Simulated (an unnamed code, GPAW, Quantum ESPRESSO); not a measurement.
# The valence band of PH12C6N3 as photoemission sees it, part 3 of 8

What would valence photoemission of PH12C6N3 look like, and what sets its shape?

unnamed code, Quantum ESPRESSO 7.5 and GPAW 26.7.0; DFT, LDA, plane-wave PAW, default files, scalar-relativistic (the session's first sound run).

So far. Step 2 (The base run): At this level the gap is 3.61 eV on the path.

### 3. The same cell in Quantum ESPRESSO

This step: DFT, LDA, plane waves, ultrasoft GBRV pseudopotentials, scalar-relativistic (Quantum ESPRESSO 7.5).

The main run's cell is run in Quantum ESPRESSO, with other potentials, to see which digits hang on the program.

scf.in reads:

```
&control
  calculation = 'scf'
  prefix = 'pes'
  outdir = './tmp'
  pseudo_dir = './pp'
  tprnfor = .true.
  tstress = .true.
/
&system
  ibrav = 0
  nat = 22
  ntyp = 4
  ecutwfc = 40.0
  ecutrho = 200.0
  occupations = 'smearing'
  nbnd = 68
  smearing = 'fd'
  degauss = 0.00147
/
&electrons
  conv_thr = 2.2e-08
  mixing_beta = 0.5
  electron_maxstep = 120
/
ATOMIC_SPECIES
P 30.9738 p_lda_v1.5.uspp.F.UPF
N 14.0070 n_lda_v1.2.uspp.F.UPF
C 12.0110 c_lda_v1.2.uspp.F.UPF
H 1.0080 h_lda_v1.4.uspp.F.UPF
CELL_PARAMETERS angstrom
 4.809081433 2.776524460 2.334999721
 -4.809081433 2.776524460 2.334999721
 0.000000000 -5.553048920 2.334999721
ATOMIC_POSITIONS crystal
P 0.000000000 0.000000000 0.000000000
N 0.257700000 0.513600000 0.257700000
N 0.513600000 0.257700000 0.257700000
N 0.257700000 0.257700000 0.513600000
C 0.488050000 0.488050000 0.241300000
C 0.488050000 0.241300000 0.488050000
C 0.241300000 0.488050000 0.488050000
C 0.040200000 0.327200000 0.040200000
C 0.327200000 0.040200000 0.040200000
C 0.040200000 0.040200000 0.327200000
H 0.638000000 0.638000000 0.402000000
H 0.638000000 0.402000000 0.638000000
H 0.402000000 0.638000000 0.638000000
H 0.507300000 0.507300000 0.073800000
H 0.507300000 0.073800000 0.507300000
H 0.073800000 0.507300000 0.507300000
H 0.354400000 0.058600000 0.875400000
H 0.875400000 0.354400000 0.058600000
H 0.058600000 0.875400000 0.354400000
H 0.058600000 0.354400000 0.875400000
H 0.354400000 0.875400000 0.058600000
H 0.875400000 0.058600000 0.354400000
K_POINTS automatic
4 4 4 0 0 0
```

Command:

```
> OMP_NUM_THREADS=1 mpirun -n 2 pw.x -nk 2 -in scf.in > scf.out
```

Output:

```text
Program PWSCF v.7.5 starts

     This program is part of the open-source Quantum ESPRESSO suite
     for quantum simulation of materials; please cite
         "P. Giannozzi et al., J. Phys.:Condens. Matter 21 395502 (2009);
         "P. Giannozzi et al., J. Phys.:Condens. Matter 29 465901 (2017);
         "P. Giannozzi et al., J. Chem. Phys. 152 154105 (2020);
          URL
     in publications or presentations arising from this work. More details at

     Parallel version (MPI & OpenMP), running on       2 processor cores
     Number of MPI processes:                 2
     Threads/MPI process:                     1

     MPI processes distributed on     1 nodes
     370106 MiB available memory on the printing compute node when the environment starts

     Current dimensions of program PWSCF are:
     Max number of different atomic species (ntypx) = 10
     Max number of k-points (npk) =  40000
     Max angular momentum in pseudopotentials (lmaxx) =  4
     Message from routine setup:
     using ibrav=0 with symmetry is DISCOURAGED, use correct ibrav instead

     K-points division:     npool     =       2
     Subspace diagonalization in iterative solution of the eigenvalue problem:
     a serial algorithm will be used

     G-vector sticks info
     --------------------
     sticks:   dense  smooth     PW     G-vecs:    dense   smooth      PW
     Sum        1983    1587    491                60247    43151    7437

     Using Slab Decomposition

     bravais-lattice index     =            0
     lattice parameter (alat)  =      11.3837  a.u.
     unit-cell volume          =    1262.4039 (a.u.)^3
     number of atoms/cell      =           22
     number of atomic types    =            4
     number of electrons       =        56.00
     number of Kohn-Sham states=           68
     kinetic-energy cutoff     =      40.0000  Ry
     charge density cutoff     =     200.0000  Ry
     scf convergence threshold =      2.2E-08
     mixing beta               =       0.5000
     number of iterations used =            8  plain     mixing
     Exchange-correlation=  SLA  PZ   NOGX NOGC
                           (   1   1   0   0   0   0   0)

     celldm(1)=  11.383710  celldm(2)=   0.000000  celldm(3)=   0.000000
     celldm(4)=   0.000000  celldm(5)=   0.000000  celldm(6)=   0.000000

     crystal axes: (cart. coord. in units of alat)
               a(1) = (   0.798320   0.460910   0.387616 )
               a(2) = (  -0.798320   0.460910   0.387616 )
               a(3) = (   0.000000  -0.921821   0.387616 )

     reciprocal axes: (cart. coord. in units 2 pi/alat)
               b(1) = (  0.626315  0.361603  0.859957 )
               b(2) = ( -0.626315  0.361603  0.859957 )
               b(3) = (  0.000000 -0.723206  0.859957 )

     PseudoPot. # 1 for P  read from file:
     ./pp/p_lda_v1.5.uspp.F.UPF
     Pseudo is Ultrasoft + core correction, Zval =  5.0
     Generated by new atomic code, or converted to UPF format
     Using radial grid of  903 points,  6 beta functions with:
                l(1) =   0
                l(2) =   0
                l(3) =   1
                l(4) =   1
                l(5) =   2
                l(6) =   2
     Q(r) pseudized with  8 coefficients,  rinner =    1.300   1.300   1.300
                                                       1.300   1.300

     PseudoPot. # 2 for N  read from file:
     ./pp/n_lda_v1.2.uspp.F.UPF
     Pseudo is Ultrasoft + core correction, Zval =  5.0
     Generated by new atomic code, or converted to UPF format
     Using radial grid of  729 points,  4 beta functions with:
                l(1) =   0
                l(2) =   0
                l(3) =   1
                l(4) =   1
     Q(r) pseudized with  8 coefficients,  rinner =    0.900   0.900   0.900

     PseudoPot. # 3 for C  read from file:
     ./pp/c_lda_v1.2.uspp.F.UPF
     Pseudo is Ultrasoft + core correction, Zval =  4.0
     Generated by new atomic code, or converted to UPF format
     Using radial grid of  721 points,  4 beta functions with:
                l(1) =   0
                l(2) =   0
                l(3) =   1
                l(4) =   1
     Q(r) pseudized with  8 coefficients,  rinner =    1.100   1.100   1.100

     PseudoPot. # 4 for H  read from file:
     ./pp/h_lda_v1.4.uspp.F.UPF
     Pseudo is Ultrasoft, Zval =  1.0
     Generated by new atomic code, or converted to UPF format
     Using radial grid of  615 points,  2 beta functions with:
                l(1) =   0
                l(2) =   0
     Q(r) pseudized with  8 coefficients,  rinner =    0.700

     atomic species   valence    mass     pseudopotential
     P                 5.00    30.97380     P ( 1.00)
     N                 5.00    14.00700     N ( 1.00)
     C                 4.00    12.01100     C ( 1.00)
     H                 1.00     1.00800     H ( 1.00)

      6 Sym. Ops. (no inversion) found

   Cartesian axes

     site n.     atom                  positions (alat units)
         1        P      tau(   1) = (   0.0000000   0.0000000   0.0000000  )
         2        N      tau(   2) = (  -0.2042902   0.1179470   0.3988570  )
         3        N      tau(   3) = (   0.2042902   0.1179470   0.3988570  )
         4        N      tau(   4) = (  -0.0000000  -0.2358940   0.3988570  )
         5        C      tau(   5) = (   0.0000000   0.2274593   0.4718839  )
         6        C      tau(   6) = (   0.1969855  -0.1137296   0.4718839  )
         7        C      tau(   7) = (  -0.1969855  -0.1137296   0.4718839  )
         8        C      tau(   8) = (  -0.2291179   0.1322813   0.1579923  )
         9        C      tau(   9) = (   0.2291179   0.1322813   0.1579923  )
        10        C      tau(  10) = (  -0.0000000  -0.2645626   0.1579923  )
        11        H      tau(  11) = (   0.0000000   0.2175497   0.6504199  )
        12        H      tau(  12) = (   0.1884036  -0.1087749   0.6504199  )
        13        H      tau(  13) = (  -0.1884036  -0.1087749   0.6504199  )
        14        H      tau(  14) = (  -0.0000000   0.3996093   0.4218814  )
        15        H      tau(  15) = (   0.3460718  -0.1998047   0.4218814  )
        16        H      tau(  16) = (  -0.3460718  -0.1998047   0.4218814  )
        17        H      tau(  17) = (   0.2361431  -0.6166060   0.4994047  )
        18        H      tau(  18) = (   0.4159249   0.5128089   0.4994047  )
        19        H      tau(  19) = (  -0.6520680   0.1037970   0.4994047  )
        20        H      tau(  20) = (  -0.2361431  -0.6166060   0.4994047  )
        21        H      tau(  21) = (  -0.4159249   0.5128089   0.4994047  )
[...]
ethr =  5.08E-06,  avg # of iterations =  8.5

     total energy              =    -158.99706109 Ry
     estimated scf accuracy    <       0.00022303 Ry

     iteration #  6     ecut=    40.00 Ry     beta= 0.50
     Davidson diagonalization with overlap
     ethr =  3.98E-07,  avg # of iterations =  5.0

     total energy              =    -158.99712887 Ry
     estimated scf accuracy    <       0.00001630 Ry

     iteration #  7     ecut=    40.00 Ry     beta= 0.50
     Davidson diagonalization with overlap
     ethr =  2.91E-08,  avg # of iterations =  1.0

     total energy              =    -158.99713004 Ry
     estimated scf accuracy    <       0.00000118 Ry

     iteration #  8     ecut=    40.00 Ry     beta= 0.50
     Davidson diagonalization with overlap
     ethr =  2.12E-09,  avg # of iterations =  2.0

     total energy              =    -158.99713019 Ry
     estimated scf accuracy    <       0.00000006 Ry

     iteration #  9     ecut=    40.00 Ry     beta= 0.50
     Davidson diagonalization with overlap
     ethr =  1.09E-10,  avg # of iterations =  2.0

     End of self-consistent calculation

          k = 0.0000 0.0000 0.0000 (  5409 PWs)   bands (ev):

   -18.1550 -15.5830 -15.5830 -12.2551 -10.6900 -10.6900  -9.0800  -9.0800
    -8.2892  -7.3294  -5.6590  -5.2116  -5.2116  -5.0886  -4.4747  -4.4747
    -2.3923  -2.3923  -2.2784  -2.2784  -2.2628  -2.2249  -1.6765  -1.6765
    -1.3799   1.1736   1.5001   1.5001   6.0227   7.0771   7.0771   7.9803
     8.3358   8.3358   8.3424   8.3424   8.6793   9.4139  10.5971  10.5971
    10.6090  10.8697  10.8697  11.1646  11.1646  11.5063  11.6097  11.6097
    12.4195  13.0083  13.0083  13.4242  13.4242  14.0642  14.5962  14.5962
    14.7032  16.0281  16.1067  16.1067  16.3456  16.3456  16.9128  17.2900
    17.7518  18.4433  18.4433  18.6092

          k = 0.0000-0.1808 0.2150 (  5411 PWs)   bands (ev):

   -18.1444 -15.6057 -15.5842 -12.2805 -10.6915 -10.6778  -9.0896  -9.0865
    -8.2139  -7.1943  -5.6128  -5.3548  -5.2606  -5.1533  -4.3932  -4.3486
    -2.7058  -2.4267  -2.3485  -2.2319  -2.1808  -2.1544  -1.7117  -1.6993
    -1.5586   1.4289   1.4977   1.6887   6.0887   6.7466   6.7568   7.6250
     8.0640   8.1541   8.5431   9.0727   9.0958   9.5749  10.0591  10.3606
    10.7281  10.8364  10.8667  11.2103  11.2593  11.5963  11.9379  12.0155
    12.6193  12.9310  13.0217  13.4806  13.5066  13.9977  14.2907  14.3191
    14.8420  15.5818  15.8293  16.0771  16.4772  16.6547  16.9327  17.3558
    17.9891  17.9902  18.6142  18.7837

          k = 0.0000 0.3616-0.4300 (  5386 PWs)   bands (ev):

[...]
17.7843  18.0717  18.7272  18.9456

          k =-0.1566-0.0904 0.4300 (  5398 PWs)   bands (ev):

[...]
17.8734  18.3385  18.7051  19.0067

          k =-0.1566 0.4520-0.2150 (  5392 PWs)   bands (ev):

[...]
17.4254  17.9136  18.5552  18.7899

          k =-0.1566 0.2712 0.0000 (  5394 PWs)   bands (ev):

[...]
17.4258  17.9240  18.4069  18.6083

          k = 0.3132 0.1808-0.8600 (  5402 PWs)   bands (ev):

[...]
17.6103  17.6815  18.2106  18.2557

          k = 0.0000 0.0000 0.6450 (  5388 PWs)   bands (ev):

[...]
17.4793  18.1933  18.1933  18.8524

          k = 0.0000 0.5424 0.0000 (  5398 PWs)   bands (ev):

[...]
17.4318  17.8347  18.2090  18.3913

          k = 0.0000 0.3616 0.2150 (  5404 PWs)   bands (ev):

[...]
17.5326  17.7530  18.6263  18.6951

          k = 0.4697 0.2712-0.6450 (  5384 PWs)   bands (ev):

[...]
17.7613  17.9178  18.5013  18.5275

          k = 0.4697 0.0904-0.4300 (  5382 PWs)   bands (ev):

[...]
17.6077  18.1158  18.4217  18.7282

          k = 0.0000 0.0000-1.2899 (  5378 PWs)   bands (ev):

   -18.1053 -15.6348 -15.6348 -12.2325 -10.8796 -10.8796  -8.8965  -8.8965
    -8.2335  -6.7735  -5.3617  -5.2978  -5.2031  -5.2031  -4.1261  -4.1261
    -3.2697  -3.2697  -2.6609  -2.2419  -2.2016  -2.2016  -1.7465  -1.7465
    -1.7410   1.7440   2.0951   2.0951   5.8720   5.8720   7.3279   7.4874
     7.6446   7.6446   8.5402   8.6552   8.6552   9.5975   9.5975  10.1787
    11.0410  11.2371  11.2371  11.7478  11.7478  11.9204  12.7695  12.7695
    13.2439  13.3191  13.3222  13.3222  13.7985  13.7985  14.2851  14.5880
    15.0035  15.4195  15.4195  15.9111  15.9111  16.6342  16.9872  17.7389
    17.9922  17.9922  18.4335  18.4351

     the Fermi energy is     5.1211 ev

!    total energy              =    -158.99713020 Ry
     estimated scf accuracy    <          3.8E-09 Ry
     smearing contrib. (-TS)   =      -0.00000000 Ry
     internal energy E=F+TS    =    -158.99713020 Ry

     The total energy is F=E-TS. E is the sum of the following terms:
     one-electron contribution =    -142.50778009 Ry
     hartree contribution      =      91.07658124 Ry
     xc contribution           =     -52.20048727 Ry
     ewald contribution        =     -55.36544408 Ry

     convergence has been achieved in   9 iterations

     Forces acting on atoms (cartesian axes, Ry/au):

     atom    1 type  1   force =    -0.00000000    0.00000000   -0.01458491
     atom    2 type  2   force =     0.01149006   -0.00663379   -0.01316132
     atom    3 type  2   force =    -0.01149006   -0.00663379   -0.01316132
     atom    4 type  2   force =    -0.00000000    0.01326758   -0.01316132
     atom    5 type  3   force =     0.00000000   -0.05553489   -0.01714852
     atom    6 type  3   force =    -0.04809462    0.02776744   -0.01714852
     atom    7 type  3   force =     0.04809462    0.02776744   -0.01714852
     atom    8 type  3   force =     0.03195315   -0.01844816    0.03167050
     atom    9 type  3   force =    -0.03195315   -0.01844816    0.03167050
     atom   10 type  3   force =     0.00000000    0.03689632    0.03167050
     atom   11 type  4   force =     0.00000000    0.00272411    0.04799312
     atom   12 type  4   force =     0.00235915   -0.00136206    0.04799312
     atom   13 type  4   force =    -0.00235915   -0.00136206    0.04799312
     atom   14 type  4   force =    -0.00000000    0.03625675   -0.01765168
     atom   15 type  4   force =     0.03139926   -0.01812837   -0.01765168
     atom   16 type  4   force =    -0.03139926   -0.01812837   -0.01765168
     atom   17 type  4   force =     0.00216338    0.03965562   -0.01342023
     atom   18 type  4   force =    -0.03542446   -0.01795427   -0.01342023
     atom   19 type  4   force =     0.03326108   -0.02170135   -0.01342023
     atom   20 type  4   force =    -0.00216338    0.03965562   -0.01342023
     atom   21 type  4   force =     0.03542446   -0.01795427   -0.01342023
     atom   22 type  4   force =    -0.03326108   -0.02170135   -0.01342023

     Total force =     0.202096     Total SCF correction =     0.000067

     Computing stress (Cartesian axis) and pressure

          total   stress  (Ry/bohr**3)                   (kbar)     P=       22.46
   0.00010696  -0.00000000  -0.00000000           15.73       -0.00       -0.00
  -0.00000000   0.00010696   0.00000000           -0.00       15.73        0.00
  -0.00000000  -0.00000000   0.00024417           -0.00       -0.00       35.92

     XML data file, charge density, pseudopotentials, collected wavefunctions

     Called by init_run:

     Called by electrons:

     Called by c_bands:

     Called by *egterg:

     Called by h_psi:

     General routines

     Parallel routines

=------------------------------------------------------------------------------=
   JOB DONE.
=------------------------------------------------------------------------------=
```

Numbers from this step:

* free energy: -2163.2662 eV
* Fermi energy: 5.121 eV
* pressure: 2.246 GPa
* gap on the k-mesh: 3.607 eV

At this level the gap is 3.61 eV on the k-mesh of the self-consistent run, which can miss the band edges.

(Part 3 of 8 ends here.)

[Logs are printed without paths, hosts, clocks, repeated set-up lines and the standing remarks that a program may print on its own settings, such as how far it seeks lower states.]

[Hosts, paths, dates, database ids (printed as entryN), source tags and the programs' standing remarks are cut or masked in the printed files.]

[Maps of the electrostatic potential energy from the unnamed code leave out the sawtooth potential of an applied field or a dipole correction, so their vacuum need not be flat; work functions include it.]

[Peak lists hold at most the 14 tallest peaks of each spectrum; further lines can be left out.]
